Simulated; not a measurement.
# Br and Li on Al(100), bridge start, 2x2 cell: work function, bands and core levels, part 2 of 4

Wanted: core-level shifts and unfolded surface bands for Br and Li on Al(100), bridge start, 2x2 cell.

DFT, PBE, plane-wave PAW, default files, scalar-relativistic.

So far, work function, upper face (eV): step 2 (the clean face) 4.27.

**3. Relaxing the atoms**

System of this step: LiAl20Br. The cell holds 22 atoms: 1 Br, 1 Li and 20 Al. Its edges and angles: a = 5.713 Å, b = 5.713 Å, c = 25.130 Å, α = 90.0°, β = 90.0°, γ = 90.0°. It derives from Al. How the cell was made: adsorbate; added: Br; second: Li; site: bridge; coverage 0.25 monolayer; cell: 2x2; on one face. Regions: ad, 2 atoms (1 Br and 1 Li); L1, 4 atoms (4 Al); L2, 4 atoms (4 Al); L3, 4 atoms (4 Al); rest, 8 atoms (8 Al). Vacuum lies along c.

Levels and vacuum steps follow bond lengths, so the atoms are relaxed first. 12 atoms are held to stand for the bulk. A dipole correction cancels the field between unlike faces.

input.yaml

```yaml
crystal:
  lattice:
    - [5.713422792, 0.0, 0.0]
    - [0.0, 5.713422792, 0.0]
    - [0.0, 0.0, 25.13]
  atoms:
    - { symbol: Br, position: [0.250139917, 0.0, 0.70155193] }
    - { symbol: Li, position: [0.752860545, 0.5, 0.697572622] }
    - { symbol: Al, position: [0.0, 0.0, 0.619976124] }
    - { symbol: Al, position: [0.5, 0.0, 0.619976124] }
    - { symbol: Al, position: [0.0, 0.5, 0.619976124] }
    - { symbol: Al, position: [0.5, 0.5, 0.619976124] }
    - { symbol: Al, position: [0.25, 0.25, 0.539594111] }
    - { symbol: Al, position: [0.75, 0.25, 0.539594111] }
    - { symbol: Al, position: [0.25, 0.75, 0.539594111] }
    - { symbol: Al, position: [0.75, 0.75, 0.539594111] }
    - { symbol: Al, position: [0.0, 0.0, 0.459212097] }
    - { symbol: Al, position: [0.5, 0.0, 0.459212097] }
    - { symbol: Al, position: [0.0, 0.5, 0.459212097] }
    - { symbol: Al, position: [0.5, 0.5, 0.459212097] }
    - { symbol: Al, position: [0.25, 0.25, 0.378830084] }
    - { symbol: Al, position: [0.75, 0.25, 0.378830084] }
    - { symbol: Al, position: [0.25, 0.75, 0.378830084] }
    - { symbol: Al, position: [0.75, 0.75, 0.378830084] }
    - { symbol: Al, position: [0.0, 0.0, 0.29844807] }
    - { symbol: Al, position: [0.5, 0.0, 0.29844807] }
    - { symbol: Al, position: [0.0, 0.5, 0.29844807] }
    - { symbol: Al, position: [0.5, 0.5, 0.29844807] }
kpoints:
  mp_grid: { grid: [6, 6, 1] }
scf:
  occupations: { method: fermi_dirac, width: 0.05 }
  n_extra_bands: 17
hamiltonian:
  xc: pbe
  pseudopotentials: { kind: paw }
output:
  forces: true
  write_potential: true
  volumetric_format: []
efield:
  axis: 3
  dipole_correction: true
relax:
  f_tol: 0.03
  max_steps: 45
  constraints: [{ sites: [10, 11, 12, 13, 14, 15, 16, 17, 18, 19, 20, 21] }]
```

Started as:

```
$ dft run input.yaml --threads 4 --pin off --max-ram 12288MiB --backend cpu --events-out ev --progress --plain --runs-dir out
```

Numbers of over 12 decimals in the logs are rounded to 6 here.

The program printed:

```text
[...]
Crystal: 22 atoms, lattice volume = 820.324 Å³
Basis set: ecut = 420 eV, 16119 PW (Γ), exchange–correlation on 80×80×360 points (8 copies of the dense FFT grid, shifted against one another)
Bands: 52, of which v1, the nominal top of the filled ones, is band 35 counted from 1 (34 counted from 0)
Symmetry: 2 space group operations
[...]
k-points: 16 of 36 (time reversal used)
[...]
SCF iter   1: F=—  HF=-13735.414557 eV  |F-HF|=—  |Δ(HF+E_count)|=         —  Δρ=1.83e-3  dr2=7.70e-1  ethr=1.77e-3  p=0.231 e·Å  D=5.09e-2 V/Å  ΔV_dip=-1.28 eV  dr2_dipole=4.42e-1  V_vac-E_F(+/−)=2.89/4.17 eV  ⟨swp⟩=10.5  Hψ=5249  notcnv=0  defer=18
[...]
SCF iter   6: F=-13735.400280 eV  HF=-13735.400280 eV  |F-HF|=1.05e-8  |Δ(HF+E_count)|=   8.63e-7  Δρ=4.01e-6  dr2=3.43e-7  ethr=1.83e-8  p=0.304 e·Å  D=6.70e-2 V/Å  ΔV_dip=-1.68 eV  dr2_dipole=9.42e-8  V_vac-E_F(+/−)=2.65/4.33 eV  ⟨swp⟩=11.6  Hψ=7658  notcnv=0
SCF 1 converged in 6 iterations: F = -13735.400280 eV  dr2 = 3.43e-7
[...]
relax step   1: F+E_penalty+E_count = -13735.40027974 eV  Δ(F+E_penalty+E_count) = +0.000e0 eV  max|allowed force component| = 1.323e0 eV/Å  Δτ_max = 0.0000 Å  (6 SCF iters, dr2 threshold 2.25e-5 eV, accepted)
[...]
SCF iter   5: F=-13735.807232 eV  HF=-13735.807248 eV  |F-HF|=1.64e-5  |Δ(HF+E_count)|=   4.15e-5  Δρ=3.61e-5  dr2=3.40e-5  ethr=1.43e-7  p=0.266 e·Å  D=5.87e-2 V/Å  ΔV_dip=-1.47 eV  dr2_dipole=5.65e-6  V_vac-E_F(+/−)=2.87/4.34 eV  ⟨swp⟩=13.1  Hψ=9351  notcnv=0
SCF 2 converged in 5 iterations: F = -13735.807232 eV  dr2 = 3.40e-5
  Residual-converged pass: ⟨swp⟩=1.1  Hψ=897  notcnv=0  max |occ|·‖R‖ = 7.0e-9 eV (tolerance 1.0e-8 eV)  dr2=3.40e-5  dr2_onsite=1.23e-7  max |Δocc| = 7.7e-12
relax step   2: F+E_penalty+E_count = -13735.80723181 eV  Δ(F+E_penalty+E_count) = -4.070e-1 eV  max|allowed force component| = 5.446e-1 eV/Å  Δτ_max = 0.1940 Å  (5 SCF iters, dr2 threshold 1.00e-4 eV, accepted)
SCF iter   1: F=—  HF=-13735.903095 eV  |F-HF|=—  |Δ(HF+E_count)|=         —  Δρ=2.12e-3  dr2=1.80e-1  ethr=1.56e-3  p=0.266 e·Å  D=5.87e-2 V/Å  ΔV_dip=-1.47 eV  dr2_dipole=9.99e-4  V_vac-E_F(+/−)=2.86/4.33 eV  ⟨swp⟩=4.5  Hψ=2411  notcnv=0  defer=51
[...]
SCF iter   5: F=-13735.877607 eV  HF=-13735.877610 eV  |F-HF|=3.20e-6  |Δ(HF+E_count)|=   1.97e-5  Δρ=2.24e-5  dr2=9.77e-6  ethr=2.65e-8  p=0.224 e·Å  D=4.95e-2 V/Å  ΔV_dip=-1.24 eV  dr2_dipole=3.01e-7  V_vac-E_F(+/−)=3.09/4.34 eV  ⟨swp⟩=13.0  Hψ=8743  notcnv=0
SCF 3 converged in 5 iterations: F = -13735.877607 eV  dr2 = 9.77e-6
[...]
relax step   3: F+E_penalty+E_count = -13735.87760650 eV  Δ(F+E_penalty+E_count) = -7.037e-2 eV  max|allowed force component| = 1.683e-1 eV/Å  Δτ_max = 0.1925 Å  (5 SCF iters, dr2 threshold 1.85e-5 eV, accepted)
[... from here on, the SCF cycles and remarks between the steps are left out ...]
relax step   4: F+E_penalty+E_count = -13735.88787816 eV  Δ(F+E_penalty+E_count) = -1.027e-2 eV  max|allowed force component| = 5.186e-2 eV/Å  Δτ_max = 0.1097 Å  (5 SCF iters, dr2 threshold 2.70e-6 eV, accepted)
relax step   5: F+E_penalty+E_count = -13735.88972775 eV  Δ(F+E_penalty+E_count) = -1.850e-3 eV  max|allowed force component| = 3.368e-2 eV/Å  Δτ_max = 0.0452 Å  (6 SCF iters, accepted)
relax step   6: F+E_penalty+E_count = -13735.89143830 eV  Δ(F+E_penalty+E_count) = -1.711e-3 eV  max|allowed force component| = 5.720e-2 eV/Å  Δτ_max = 0.0392 Å  (6 SCF iters, accepted)
relax step   7: F+E_penalty+E_count = -13735.89601895 eV  Δ(F+E_penalty+E_count) = -4.581e-3 eV  max|allowed force component| = 9.529e-2 eV/Å  Δτ_max = 0.0637 Å  (5 SCF iters, dr2 threshold 1.38e-6 eV, accepted)
relax step   8: F+E_penalty+E_count = -13735.93051279 eV  Δ(F+E_penalty+E_count) = -3.449e-2 eV  max|allowed force component| = 2.055e-1 eV/Å  Δτ_max = 0.1677 Å  (5 SCF iters, dr2 threshold 9.08e-6 eV, accepted)
relax step   9: F+E_penalty+E_count = -13735.98677029 eV  Δ(F+E_penalty+E_count) = -5.626e-2 eV  max|allowed force component| = 3.075e-1 eV/Å  Δτ_max = 0.1967 Å  (5 SCF iters, dr2 threshold 4.22e-5 eV, accepted)
relax step  10: F+E_penalty+E_count = -13736.06912630 eV  Δ(F+E_penalty+E_count) = -8.236e-2 eV  max|allowed force component| = 3.644e-1 eV/Å  Δτ_max = 0.1932 Å  (5 SCF iters, dr2 threshold 9.45e-5 eV, accepted)
relax step  11: F+E_penalty+E_count = -13736.16295797 eV  Δ(F+E_penalty+E_count) = -9.383e-2 eV  max|allowed force component| = 3.648e-1 eV/Å  Δτ_max = 0.1953 Å  (5 SCF iters, dr2 threshold 1.00e-4 eV, accepted)
relax step  12: F+E_penalty+E_count = -13736.25089965 eV  Δ(F+E_penalty+E_count) = -8.794e-2 eV  max|allowed force component| = 3.150e-1 eV/Å  Δτ_max = 0.1956 Å  (5 SCF iters, dr2 threshold 1.00e-4 eV, accepted)
relax step  13: F+E_penalty+E_count = -13736.32753228 eV  Δ(F+E_penalty+E_count) = -7.663e-2 eV  max|allowed force component| = 2.319e-1 eV/Å  Δτ_max = 0.1981 Å  (5 SCF iters, dr2 threshold 7.40e-5 eV, accepted)
relax step  14: F+E_penalty+E_count = -13736.37576642 eV  Δ(F+E_penalty+E_count) = -4.823e-2 eV  max|allowed force component| = 1.450e-1 eV/Å  Δτ_max = 0.1980 Å  (5 SCF iters, dr2 threshold 2.91e-5 eV, accepted)
relax step  15: F+E_penalty+E_count = -13736.39804143 eV  Δ(F+E_penalty+E_count) = -2.228e-2 eV  max|allowed force component| = 1.170e-1 eV/Å  Δτ_max = 0.1948 Å  (5 SCF iters, dr2 threshold 8.23e-6 eV, accepted)
relax step  16: F+E_penalty+E_count = -13736.40867769 eV  Δ(F+E_penalty+E_count) = -1.064e-2 eV  max|allowed force component| = 4.290e-2 eV/Å  Δτ_max = 0.2000 Å  (6 SCF iters, dr2 threshold 5.36e-6 eV, accepted)
relax step  17: F+E_penalty+E_count = -13736.41043931 eV  Δ(F+E_penalty+E_count) = -1.762e-3 eV  max|allowed force component| = 4.175e-2 eV/Å  Δτ_max = 0.1585 Å  (7 SCF iters, accepted)
SCF iter   1: F=—  HF=-13736.411026 eV  |F-HF|=—  |Δ(HF+E_count)|=         —  Δρ=2.74e-4  dr2=4.64e-3  ethr=8.45e-6  p=0.107 e·Å  D=2.36e-2 V/Å  ΔV_dip=-0.59 eV  dr2_dipole=1.85e-4  V_vac-E_F(+/−)=3.76/4.35 eV  ⟨swp⟩=3.2  Hψ=2293  notcnv=0  defer=64
[...]
SCF iter   6: F=-13736.411449 eV  HF=-13736.411449 eV  |F-HF|=4.69e-9  |Δ(HF+E_count)|=   5.95e-8  Δρ=1.09e-6  dr2=3.16e-8  ethr=1.43e-10  p=0.107 e·Å  D=2.35e-2 V/Å  ΔV_dip=-0.59 eV  dr2_dipole=7.87e-9  V_vac-E_F(+/−)=3.76/4.35 eV  ⟨swp⟩=11.2  Hψ=6503  notcnv=0
SCF 18 converged in 6 iterations: F = -13736.411449 eV  dr2 = 3.16e-8
relax step  18: F+E_penalty+E_count = -13736.41144917 eV  Δ(F+E_penalty+E_count) = -1.010e-3 eV  max|allowed force component| = 2.216e-2 eV/Å  Δτ_max = 0.0160 Å  (6 SCF iters, accepted)
NSCF: frozen V_eff on 16 k-points
[...]
WARN: The output density's exchange-correlation potential varies sharply where the density is thin. Do not read a vacuum level from v_tot or v_xc, or from such a field of the output density. On a cell that repeats whose density bears no net charge and no dipole along the vacuum's axis use v_es (v_loc + v_h of the components); under efield.dipole_correction with no amplitude use v_es + v_field, which holds any externa [...]
SCF converged after 6 iterations
Free energy (F): -13736.411449 eV
[...]
Internal energy: -13736.313762 eV  (E = F + TS)
E sigma→0 (E₀):  -13736.362606 eV
Entropy (-TS):   -0.097687 eV (-4.440 meV/atom)
Fermi energy:    1.244726 eV
Dipole field:    D = 0.023441 V/Å  (p = 0.106268 e·Å, saw-weighted, corrected)
Work function:   Φ+ = 3.7583 eV   Φ− = 4.3474 eV
[...]
--- Forces (eV/Å), atoms counted from 1 ---
  atom   1  Br     0.00444723     0.00000000    -0.00093632
  atom   2  Li    -0.00210606     0.00000000    -0.00976426
  atom   3  Al    -0.00075094     0.00000000     0.01117297
  atom   4  Al     0.00237922     0.00000000     0.00501123
  atom   5  Al    -0.00821775     0.00000000    -0.00537551
  atom   6  Al     0.00500177     0.00000000     0.01330488
  atom   7  Al    -0.00752885     0.00077537    -0.02215577
  atom   8  Al     0.00549835    -0.00165374    -0.01153967
  atom   9  Al    -0.00752885    -0.00077537    -0.02215577
  atom  10  Al     0.00549835     0.00165374    -0.01153967
  atom  11  Al    -0.02272058     0.00000000     0.04255126
  atom  12  Al     0.04712778     0.00000000    -0.05948859
  atom  13  Al    -0.03184816     0.00000000    -0.02010217
  atom  14  Al     0.01863206     0.00000000     0.03533382
  atom  15  Al     0.00566791     0.03462554     0.16871259
  atom  16  Al    -0.01127781     0.02334457     0.16891860
  atom  17  Al     0.00566791    -0.03462554     0.16871259
  atom  18  Al    -0.01127781    -0.02334457     0.16891860
  atom  19  Al    -0.00513463     0.00000000    -0.13968948
  atom  20  Al     0.00428284     0.00000000    -0.16482795
  atom  21  Al     0.00759784     0.00000000    -0.16797882
  atom  22  Al    -0.00341719     0.00000000    -0.14702006
  max |Σ_I F_I| component: 6.25e-5 eV/Å
--- Band table (eV; the first three rows and the last of 16) ---
  k-point 0: bands = [... 31 lower, 0.0523, 0.1310, 0.8059, 0.9805, 0.9881, 1.1493, 1.2408, 1.4131, ... 13 higher]
  k-point 1: bands = [... 31 lower, 0.2732, 0.3800, 0.7414, 1.0958, 1.1598, 1.4056, 1.8184, 1.9502, ... 13 higher]
  k-point 2: bands = [... 31 lower, -0.1002, 0.7078, 0.9312, 1.0603, 1.2046, 1.7610, 2.3885, 2.4209, ... 13 higher]
  k-point 15: bands = [... 31 lower, 1.2936, 1.6190, 1.6479, 1.6967, 1.7371, 1.7610, 2.2505, 2.2652, ... 13 higher]
--- Relaxed structure (18 steps of the walk, 18 accepted, 0 SCFs on fresh bases) ---
  F+E_penalty+E_count = -13736.41144917 eV   max|allowed force component| = 2.216e-2 eV/Å
  atoms:
    - { symbol: Br, position: [-0.099237, 0.0, 0.737970] }
    - { symbol: Li, position: [0.837580, 0.500000, 0.720301] }
    - { symbol: Al, position: [-0.016959, 0.0, 0.633930] }
    - { symbol: Al, position: [0.476879, 0.0, 0.621880] }
    - { symbol: Al, position: [0.00881235, 0.500000, 0.617780] }
    - { symbol: Al, position: [0.506585, 0.500000, 0.622577] }
    - { symbol: Al, position: [0.250319, 0.249072, 0.539384] }
    - { symbol: Al, position: [0.749656, 0.248104, 0.540987] }
    - { symbol: Al, position: [0.250319, 0.750928, 0.539384] }
    - { symbol: Al, position: [0.749656, 0.751896, 0.540987] }
    - { symbol: Al, position: [0.0, 0.0, 0.459212] }
    - { symbol: Al, position: [0.500000, 0.0, 0.459212] }
    - { symbol: Al, position: [0.0, 0.500000, 0.459212] }
    - { symbol: Al, position: [0.500000, 0.500000, 0.459212] }
    - { symbol: Al, position: [0.250000, 0.250000, 0.378830] }
    - { symbol: Al, position: [0.75, 0.250000, 0.378830] }
    - { symbol: Al, position: [0.250000, 0.75, 0.378830] }
    - { symbol: Al, position: [0.75, 0.75, 0.378830] }
    - { symbol: Al, position: [0.0, 0.0, 0.298448] }
    - { symbol: Al, position: [0.500000, 0.0, 0.298448] }
    - { symbol: Al, position: [0.0, 0.500000, 0.298448] }
    - { symbol: Al, position: [0.500000, 0.500000, 0.298448] }
```

It took 4.7 min on 4 threads of Arm Neoverse V1, shared host; peak memory 1.5 GiB.

The steps of the relaxation:

| step | energy less that of the first step (eV) | largest force component (eV/Å) |
| --- | --- | --- |
| 1 | 0.0000 | 1.3227 |
| 2 | -0.4070 | 0.5446 |
| 3 | -0.4773 | 0.1683 |
| 4 | -0.4876 | 0.0519 |
| 5 | -0.4894 | 0.0337 |
| 6 | -0.4912 | 0.0572 |
| 7 | -0.4957 | 0.0953 |
| 8 | -0.5302 | 0.2055 |
| 9 | -0.5865 | 0.3075 |
| 10 | -0.6688 | 0.3644 |
| 11 | -0.7627 | 0.3648 |
| 12 | -0.8506 | 0.3150 |
| 13 | -0.9273 | 0.2319 |
| 14 | -0.9755 | 0.1450 |
| 15 | -0.9978 | 0.1170 |
| 16 | -1.0084 | 0.0429 |
| 17 | -1.0102 | 0.0418 |
| 18 | -1.0112 | 0.0222 |

Forces are held to the 2 operations that the run works with; a distortion that breaks them can't arise in this run.

The atoms that moved most (Å):

| atom | dx | dy | dz | length |
| --- | --- | --- | --- | --- |
| Br1 | -1.996 | 0.000 | 0.915 | 2.196 |
| Li2 | 0.484 | 0.000 | 0.571 | 0.749 |
| Al3 | -0.097 | 0.000 | 0.351 | 0.364 |
| Al4 | -0.132 | 0.000 | 0.048 | 0.140 |
| Al6 | 0.038 | 0.000 | 0.065 | 0.075 |
| Al5 | 0.050 | 0.000 | -0.055 | 0.075 |
| Al10 | -0.002 | 0.011 | 0.035 | 0.037 |
| Al8 | -0.002 | -0.011 | 0.035 | 0.037 |

This step gave:

```yaml
free_energy: -13736.4114 eV
energy_at_zero_smearing: -13736.3626 eV
smearing_term_ts: 0.09769 eV
fermi_energy: 1.245 eV
symmetry_operations: 2
work_function_upper_face: 3.759 eV
work_function_lower_face: 4.348 eV
```

The relaxation ends 46 meV an atom lower, with a largest force component of 0.022 eV/Å on the free atoms. For the work function, upper face, step 2 gave 4.27 eV; this run, with 22 atoms, gives 3.76 eV (-12 %).

(Continued in part 3 of 4.)

[Logs are printed without paths, hosts, clocks, repeated set-up lines and the standing remarks that a program may print on its own settings, such as how far it seeks lower states.]

[Hosts, paths, dates, database ids (printed as entryN), source tags and the programs' standing remarks are cut or masked in the printed files.]

[Maps of the electrostatic potential energy from the program leave out the sawtooth potential of an applied field or a dipole correction, so their vacuum need not be flat; work functions include it.]
